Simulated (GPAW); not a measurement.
# N K ELNES/XANES of wurtzite (GaN)₁₋ₓ(InN)ₓ at x = 0 from DFT, part 2 of 3

Aim: the N K edge in wurtzite (GaN)₁₋ₓ(InN)ₓ at x = 0, one member of a composition series.

GPAW 26.7.0; X-ray absorption from dipole matrix elements to empty bands, plane-wave PAW LDA.

So far. Step 3 (Ground state of the crystal): The mesh shows a gap of 1.92 eV. The excited electron is kept all the same, so that all members of the series, with or without a gap, are treated alike.

**5. Spectrum with XCH, N atom 2**

The holes are 5.2 Å apart. In GPAW the data set carries the hole's charge, so charge=0 means a charged cell and charge=-1 a neutral one. The excited electron is kept in the cell, where it fills the lowest empty states and screens the hole. After the field has converged, empty bands are computed with the density fixed and the dipole matrix elements are summed.

The absorber has 4 Ga at 1.95 Å (tetrahedral).

Input file xas.py:

```python
import numpy as np
from ase import Atoms
from ase.parallel import parprint, paropen
from gpaw import GPAW, PW, FermiDirac, Mixer, MixerDif, setup_paths
from gpaw.test import gen
setup_paths.insert(0, '.')
gen('N', name='fch1s', xcname='LDA', corehole=(1, 0, 1), write_xml=True)
from gpaw.mpi import world
world.barrier()

atoms = Atoms('GaNGaNGaNGaNGaNGaNGaNGaN',
    cell=[[6.378, 0, 0],
     [0, 5.52351, 0],
     [0, 0, 5.185]],
    scaled_positions=[[0, 0.0000033, 0.0001793],
     [0, 0.333329, 0.1236679],
     [0, 0.3333297, 0.500181],
     [0, 0.000004, 0.6237834],
     [0.25, 0.5000032, 0.0001793],
     [0.2500117, 0.8333289, 0.1236679],
     [0.25, 0.8333298, 0.500181],
     [0.2500117, 0.5000041, 0.6237834],
     [0.5, 0.0000032, 0.0001794],
     [0.5, 0.3333289, 0.1236678],
     [0.5, 0.3333298, 0.5001811],
     [0.5, 0.0000041, 0.6237833],
     [0.75, 0.5000032, 0.0001793],
     [0.7499883, 0.8333289, 0.1236679],
     [0.75, 0.8333298, 0.500181],
     [0.7499883, 0.5000041, 0.6237834]],
    pbc=True)
atoms.calc = calc = GPAW(legacy_gpaw=True, mode=PW(500, force_complex_dtype=True), xc='LDA', setups={1: 'fch1s'},
    kpts={'size': (3, 3, 3), 'gamma': True}, occupations=FermiDirac(0.04),
    charge=-1, mixer=Mixer(0.1, 5, 50), maxiter=150,
    convergence={'density': 0.0001, 'eigenstates': 1e-6}, txt='scf.txt')
energy = atoms.get_potential_energy() + calc.get_reference_energy()
ef = calc.get_fermi_level()
out = dict(energy=energy, fermi=ef, forces=atoms.get_forces().tolist())
parprint(f'all-electron energy {energy:.4f} eV, Fermi level {ef:.4f} eV')
ev = np.array([[calc.get_eigenvalues(k, s) for k in range(len(calc.get_ibz_k_points()))] for s in range(calc.get_number_of_spins())])
out['homo'], out['lumo'], out['counts'] = ev[ev < ef].max(), ev[ev > ef].min(), sorted(set((ev < ef).sum((0, 2)).tolist()))
out['filled'] = (ev[:, 0] < ef).sum(1).tolist()

from ase.units import Ha
from gpaw.xas import dipole_matrix_elements
nb = int(calc.get_number_of_electrons() / 2) + 95
top, nb = nb, nb + 8 + nb // 12
nscf = calc.fixed_density(kpts={'size': (4, 4, 4), 'gamma': True}, nbands=nb,
    convergence={'bands': top, 'eigenstates': 5e-3}, maxiter=60, txt='nscf.txt')
cell = atoms.cell.array
ops = [cell.T @ U.T @ np.linalg.inv(cell.T) for U in nscf.wfs.kd.symmetry.op_scc]
filled = [32]  # bands filled in the ground state, by spin
E = np.arange(-6, 30, 0.1)
fwhm = np.interp(E, [4, 25], [0.9, 3.5])
Y, X, zero, highest = 0, 0, 1e9, 1e9
for spin in range(nscf.get_number_of_spins()):
    wfs = nscf.wfs
    mine = wfs.bd.get_slice()  # this rank's bands
    A = dipole_matrix_elements(wfs.setups[1])
    eps = np.zeros((wfs.kd.nibzkpts, nb))
    d = np.zeros((3, A.shape[1], wfs.kd.nibzkpts, nb), complex)
    for kpt in wfs.kpt_u:
        if kpt.s == spin and 1 in kpt.P_ani:
            eps[kpt.k, mine] = kpt.eps_n * Ha
            d[:, :, kpt.k, mine] = (kpt.weight * wfs.nspins / 2) ** 0.5 * np.inner(A, kpt.P_ani[1])
    world.sum(eps)
    world.sum(d)
    T = np.einsum('amkn,bmkn->abkn', d, d.conj()).real
    T = sum(np.einsum('ai,ijkn,bj->abkn', R, T, R) for R in ops) / len(ops)
    empty = np.ones_like(eps, bool) & (np.arange(nb) >= filled[spin])
    zero, highest = min(zero, eps[empty].min()), min(highest, eps[:, top - 1].min())
    lines = [(eps, T, empty)] if spin == 0 else lines + [(eps, T, empty)]
for eps, T, empty in lines:
    f = np.einsum('aakn->akn', T).reshape(3, -1)
    x = eps.ravel() - zero
    w = np.interp(x, E, fwhm) / 2.35482
    g = np.exp(-0.5 * ((E[:, None] - x) / w) ** 2) / (w * (2 * np.pi) ** 0.5)
    Y = Y + (f * empty.ravel()) @ g.T
    X = X + (f * ~empty.ravel()) @ g.T
out.update(E=E.round(2).tolist(), xas=Y.tolist(), xes=X.tolist(), zero=zero, valid=highest - zero, nk=len(eps), nb=nb)
for i in range(0, len(E), 10):
    parprint(f'{E[i]:7.2f}', *(f'{v:10.3e}' for v in Y[:, i]))
import json
with paropen('out.json', 'w') as f:
    json.dump(out, f)
```

Launch:

```bash
$ OMP_NUM_THREADS=1 mpirun -n 4 gpaw python xas.py
```

Numbers of over 12 decimals in the logs are rounded to 6 here.

What it wrote:

```text
Input parameters:
  charge: -1
  convergence: {density: 0.0001,
                eigenstates: 1e-06}
  kpts: {gamma: True,
         size: (3, 3, 3)}
  maxiter: 150
  mixer: {backend: pulay,
          beta: 0.1,
          method: separate,
          nmaxold: 5,
          weight: 50}
  mode: {ecut: 500.0,
         force_complex_dtype: True,
         name: pw}
  occupations: {fixmagmom: False,
                name: fermi-dirac,
                width: 0.04}
  setups: {1: fch1s}

Initialize ...

[... PAW data sets ...]

Reference energy: -433814.704124  # eV

Spin-paired calculation

[... convergence settings ...]
Symmetries present (total): 2
  [... symmetry matrices ...]

27 k-points: 3 x 3 x 3 Monkhorst-Pack grid
10 k-points in the irreducible part of the Brillouin zone
       k-points in crystal coordinates                weights
   0:     0.00000000    0.00000000    0.00000000          1/27
   1:     0.00000000    0.00000000    0.33333333          2/27
   2:     0.00000000    0.33333333   -0.33333333          2/27
   3:     0.00000000    0.33333333    0.00000000          2/27
   4:     0.00000000    0.33333333    0.33333333          2/27
   5:     0.33333333    0.00000000    0.00000000          2/27
   6:     0.33333333    0.00000000    0.33333333          4/27
   7:     0.33333333    0.33333333   -0.33333333          4/27
   8:     0.33333333    0.33333333    0.00000000          4/27
   9:     0.33333333    0.33333333    0.33333333          4/27

Wave functions: Plane wave expansion
  Cutoff energy: 500.000 eV
  Number of coefficients (min, max): 4608, 4664
  Pulay-stress correction: 0.000000 eV/Ang^3 (de/decut=0.000000)
  Using FFTW library
  Wavefunction extrapolation:
    Improved wavefunction reuse through dual PAW basis

Occupation numbers: Fermi-Dirac:
  width: 0.0400  # eV

Eigensolver
   Davidson(niter=2)

Densities:
  Coarse grid: 35*30*27 grid
  Fine grid: 70*60*54 grid
  Total Charge: 0.000000

Density mixing:
  Method: separate
  Backend: pulay
  Linear mixing parameter: 0.1
  old densities: 5
  Width of damping distribution: 1.1
  Damping of long wavelength oscillations: 50

[... Hamiltonian set-up ...]
Number of atoms: 16
Number of atomic orbitals: 64
Number of bands in calculation: 43
Number of valence electrons: 65
Bands to converge: occupied

... initialized

Initializing position-dependent things.

Density initialized from atomic densities
Creating initial wave functions:
  43 bands from LCAO basis set

Positions:
   0 Ga     0.000000    0.000018    0.000930    ( 0.0000,  0.0000,  0.0000)
   1 N      0.000000    1.841146    0.641218    ( 0.0000,  0.0000,  0.0000)
   2 Ga     0.000000    1.841150    2.593438    ( 0.0000,  0.0000,  0.0000)
   3 N      0.000000    0.000022    3.234317    ( 0.0000,  0.0000,  0.0000)
   4 Ga     1.594500    2.761773    0.000930    ( 0.0000,  0.0000,  0.0000)
   5 N      1.594575    4.602901    0.641218    ( 0.0000,  0.0000,  0.0000)
   6 Ga     1.594500    4.602905    2.593438    ( 0.0000,  0.0000,  0.0000)
[...]
13 N      4.783425    4.602901    0.641218    ( 0.0000,  0.0000,  0.0000)
  14 Ga     4.783500    4.602905    2.593438    ( 0.0000,  0.0000,  0.0000)
  15 N      4.783425    2.761778    3.234317    ( 0.0000,  0.0000,  0.0000)

Unit cell:
           periodic     x           y           z      points  spacing
  1. axis:    yes    6.378000    0.000000    0.000000    35     0.1822
  2. axis:    yes    0.000000    5.523510    0.000000    30     0.1841
  3. axis:    yes    0.000000    0.000000    5.185000    27     0.1920

  Lengths:   6.378000   5.523510   5.185000
  Angles:   90.000000  90.000000  90.000000

Effective grid spacing dv^(1/3) = 0.1861

iter:   1  -137.973330
iter:   2  -129.681881   -1.03  -0.61
iter:   3  -120.397998   -0.24  -0.70
iter:   4  -120.215804   -1.75  -1.11
iter:   5  -120.322105   -1.60  -1.18
iter:   6  -120.146293   -1.20  -1.54
iter:   7  -119.861104   -1.62  -1.58
iter:   8  -119.843035   -3.12  -2.27
iter:   9  -119.845065c  -3.21  -2.52
iter:  10  -119.840322c  -3.65  -2.40
iter:  11  -119.840495c  -3.84  -2.87
iter:  12  -119.840072c  -4.43  -2.94
iter:  13  -119.840045c  -5.92  -3.21
iter:  14  -119.840010c  -5.58  -3.25
iter:  15  -119.840021c  -5.69  -3.40
iter:  16  -119.839993c  -5.54  -3.46
iter:  17  -119.839991c  -6.36c -3.77
iter:  18  -119.839986c  -6.21c -3.89
iter:  19  -119.839986c  -7.17c -4.32c

Converged after 19 iterations.

Dipole moment: (-0.000000, 4.643470, -5.990723) |e|*Ang

Energy contributions relative to reference atoms: (reference = -433814.704124)

Kinetic:       +260.577189
Potential:     -228.400318
External:        +0.000000
XC:            -151.895296
Entropy (-ST):   -0.017741
Local:           -0.112690
SIC:             +0.000000
--------------------------
Free energy:   -119.848856
Extrapolated:  -119.839986

Showing only first 2 kpts
 Kpt  Band  Eigenvalues  Occupancy
  0    30      5.99061    2.00000
  0    31      6.03423    2.00000
  0    32      7.71716    2.00000
  0    33     10.12284    0.00210

  1    30      5.77419    2.00000
  1    31      5.79346    2.00000
  1    32      9.28208    2.00000
[...]
Fermi level: 9.84856

No gap
No difference between direct/indirect transitions

Forces in eV/Ang:
  0 Ga    0.00000   -1.18284   -0.36626
  1 N     0.00000   -0.06109    0.06805
  2 Ga    0.00000   -0.00292    1.19724
  3 N     0.00000    0.27959   -0.09438
  4 Ga    1.08111    0.57839   -0.38447
  5 N    -0.25517    0.04108   -0.01234
  6 Ga    0.18573    0.07017    0.09589
[...]
13 N     0.25517    0.04108   -0.01234
 14 Ga   -0.18573    0.07017    0.09589
 15 N     0.22552   -0.08519   -0.08285
Scalar-relativistic atomic LDA calculation for N (Nitrogen, Z=7)
Core hole in 1s state (1s occupation: 1.0)
300 radial gridpoints.
|------------------------------------------------|
|------------------------------------------------|
[... the atom generator's iteration count ...]

Energy contributions:
-------------------------
Kinetic:      +38.530757
XC:            -4.452581
Potential:    -72.816894
-------------------------
Total:        -38.738717

state      eigenvalue         ekin         rmax
-----------------------------------------------
1s^1.0 :   -16.643762    23.347388        0.145
2s^2.0 :    -1.332146     3.154276        0.915
2p^3.0 :    -0.925852     2.958273        0.782
-----------------------------------------------
(units: Bohr and Hartree)

Generating PAW setup
Kinetic energy of the core from tauc = 23.362075
Cutoffs:
rc(s)=1.140
rc(p)=1.000
rc(d)=1.090
rc(vbar)=1.120
rc(comp)=1.090
rc(nct)=1.140

Kinetic energy of the core states: 23.347388
Charge: 1.0
Core electrons: 1.0
Valence electrons: 5.0
Pseudo-core charge: 0.003881
Shape function alpha=8.417
Pseudo-electron charge 4.904142
state    eigenvalue         norm
--------------------------------
2s(2) :    -1.332146     1.098259
*s    :    -0.332146
2p(3) :    -0.925852     0.901248
*p    :     0.074148
*d    :     0.000000
--------------------------------

Diagonalizing with gridspacing h=0.050

state   all-electron     PAW
-------------------------------
2s:      -1.332146    -1.333594
2p:      -0.925852    -0.929974
*d:                   -0.063788
*f:                   -0.013854
-------------------------------
all-electron energy -433934.5441 eV, Fermi level 9.8486 eV
[...]
27.00  9.426e-05  9.406e-05  8.698e-05
  28.00  9.685e-05  9.530e-05  7.337e-05
  29.00  8.683e-05  8.550e-05  5.656e-05
```

Wall time 1.9 min (4 MPI ranks of Arm Neoverse V1, shared host); peak memory 0.4 GiB.

The N K spectrum, N atom 2, excited-electron core hole (neutral cell) (energy from the bottom of the conduction band, which holds the excited electron; intensity scaled to a mean of 1 over the first 20 eV; polarised curves are means over the symmetry-equivalent atoms):

```
E (eV)  isotropic  ε ⊥ c  ε ∥ c
  -2.0       0.00   0.00   0.00
  -1.5       0.00   0.00   0.00
  -1.0       0.00   0.00   0.00
  -0.5       0.00   0.00   0.00
   0.0       0.00   0.00   0.00
   0.5       0.02   0.03   0.01
   1.0       0.08   0.09   0.05
   1.5       0.18   0.19   0.16
   2.0       0.42   0.45   0.37
   2.5       1.07   1.07   1.06
   3.0       1.86   1.71   2.16
   3.5       2.27   2.10   2.62
   4.0       2.50   2.37   2.75
   4.5       2.56   2.66   2.36
   5.0       3.16   3.50   2.50
   5.5       3.14   3.45   2.52
   6.0       2.39   2.49   2.17
   6.5       1.73   1.67   1.84
   7.0       1.39   1.19   1.78
   7.5       1.40   1.11   1.98
   8.0       1.31   1.06   1.80
   8.5       1.00   0.89   1.22
   9.0       0.78   0.80   0.76
   9.5       0.76   0.86   0.54
  10.0       0.81   0.99   0.45
  10.5       0.85   1.07   0.43
  11.0       0.85   1.05   0.45
  11.5       0.79   0.93   0.50
  12.0       0.68   0.73   0.57
  12.5       0.56   0.53   0.63
  13.0       0.47   0.39   0.63
  13.5       0.39   0.30   0.57
  14.0       0.33   0.25   0.50
  14.5       0.32   0.25   0.47
  15.0       0.35   0.29   0.47
  15.5       0.39   0.35   0.49
  16.0       0.44   0.40   0.52
  16.5       0.48   0.44   0.55
  17.0       0.51   0.46   0.59
  17.5       0.54   0.49   0.64
  18.0       0.59   0.54   0.69
  18.5       0.65   0.61   0.73
  19.0       0.71   0.69   0.75
  19.5       0.76   0.77   0.74
  20.0       0.80   0.84   0.73
  20.5       0.86   0.92   0.73
  21.0       0.92   0.99   0.77
  21.5       0.97   1.04   0.83
  22.0       1.01   1.06   0.89
  22.5       1.00   1.03   0.94
  23.0       0.96   0.96   0.96
  23.5       0.89   0.86   0.94
  24.0       0.81   0.76   0.90
  24.5       0.74   0.69   0.85
```

Main maxima below 24 eV (height): 5.2 eV (3.30), 10.7 eV (0.86) and 22.2 eV (1.01). A K edge sees empty p states on the absorber.

The total-energy difference is 402.97 eV. One term is added: -7.76 eV, since the hole is spin-paired here and a spin-polarised one costs that much less in the free atom (computed apart). The photon energy is then 395.21 eV. The functional leaves an error in such absolute values: in the free atom LDA prices this hole 3.5 eV below PBE (computed apart), and PBE is itself good to a few eV.

**6. Cell without a hole, the energy reference**

The absorbing element, whose data set is made anew, changes for the next run, so it gets a reference energy of its own.

Input file scf.py:

```python
import numpy as np
from ase import Atoms
from ase.parallel import parprint, paropen
from gpaw import GPAW, PW, FermiDirac, Mixer, MixerDif, setup_paths
from gpaw.test import gen
setup_paths.insert(0, '.')
gen('Ga', name='nch1s', xcname='LDA', corehole=(1, 0, 0), write_xml=True)
from gpaw.mpi import world
world.barrier()

atoms = Atoms('GaNGaNGaNGaNGaNGaNGaNGaN',
    cell=[[6.378, 0, 0],
     [0, 5.52351, 0],
     [0, 0, 5.185]],
    scaled_positions=[[0, 0.0000033, 0.0001793],
     [0, 0.333329, 0.1236679],
     [0, 0.3333297, 0.500181],
     [0, 0.000004, 0.6237834],
     [0.25, 0.5000032, 0.0001793],
     [0.2500117, 0.8333289, 0.1236679],
     [0.25, 0.8333298, 0.500181],
     [0.2500117, 0.5000041, 0.6237834],
     [0.5, 0.0000032, 0.0001794],
     [0.5, 0.3333289, 0.1236678],
     [0.5, 0.3333298, 0.5001811],
     [0.5, 0.0000041, 0.6237833],
     [0.75, 0.5000032, 0.0001793],
     [0.7499883, 0.8333289, 0.1236679],
     [0.75, 0.8333298, 0.500181],
     [0.7499883, 0.5000041, 0.6237834]],
    pbc=True)
atoms.calc = calc = GPAW(legacy_gpaw=True, mode=PW(500, force_complex_dtype=True), xc='LDA', setups={0: 'nch1s'},
    kpts={'size': (3, 3, 3), 'gamma': True}, occupations=FermiDirac(0.02),
    charge=0, mixer=Mixer(0.1, 5, 50), maxiter=150,
    convergence={'density': 0.0001, 'eigenstates': 1e-6}, txt='scf.txt')
energy = atoms.get_potential_energy() + calc.get_reference_energy()
ef = calc.get_fermi_level()
out = dict(energy=energy, fermi=ef, forces=atoms.get_forces().tolist())
parprint(f'all-electron energy {energy:.4f} eV, Fermi level {ef:.4f} eV')
ev = np.array([[calc.get_eigenvalues(k, s) for k in range(len(calc.get_ibz_k_points()))] for s in range(calc.get_number_of_spins())])
out['homo'], out['lumo'], out['counts'] = ev[ev < ef].max(), ev[ev > ef].min(), sorted(set((ev < ef).sum((0, 2)).tolist()))
out['filled'] = (ev[:, 0] < ef).sum(1).tolist()
import json
with paropen('out.json', 'w') as f:
    json.dump(out, f)
```

Launch:

```bash
$ OMP_NUM_THREADS=1 mpirun -n 4 gpaw python scf.py
```

What it wrote:

```text
Input parameters:
  convergence: {density: 0.0001,
                eigenstates: 1e-06}
  kpts: {gamma: True,
         size: (3, 3, 3)}
  maxiter: 150
  mixer: {backend: pulay,
          beta: 0.1,
          method: separate,
          nmaxold: 5,
          weight: 50}
  mode: {ecut: 500.0,
         force_complex_dtype: True,
         name: pw}
  occupations: {fixmagmom: False,
                name: fermi-dirac,
[...]
4s(2) :    -0.336865     1.140380
*s    :     0.663135
4p(1) :    -0.100461     1.012264
*p    :     0.899539
*d    :     0.000000
--------------------------------

Diagonalizing with gridspacing h=0.050

state   all-electron     PAW
-------------------------------
4s:      -0.336865    -0.337024
4p:      -0.100461    -0.100552
*d:                    0.030615
*f:                    0.065359
-------------------------------
all-electron energy -434337.5120 eV, Fermi level 6.7876 eV
[key lines of the parts left out:]
Converged after 15 iterations.
Dipole moment: (-0.000000, 4.737156, -5.932543) |e|*Ang
Free energy:   -106.067599
Fermi level: 6.78759
```

The job ended after 19 s (4 MPI ranks; peak memory 0.23 GiB).

Reference energy: -434337.512 eV with the cores included.

(Part 2 of 3 ends here.)

[Banner, clock and machine lines of the logs are left out without a mark of their own.]

[Logs are printed without paths, hosts, clocks, repeated set-up lines and the standing remarks that a program may print on its own settings, such as how far it seeks lower states.]

[Hosts, paths, dates, database ids (printed as entryN), source tags and the programs' standing remarks are cut or masked in the printed files.]

[Lists of maxima count a maximum above −3 eV only where it reaches 4 % of the highest in the window and stands out from its surroundings by 2 % of it (1.5 % where it reaches 55 %); shoulders and weaker maxima are passed over, and of the rest the first, up to two pre-edge ones and the few strongest are named.]
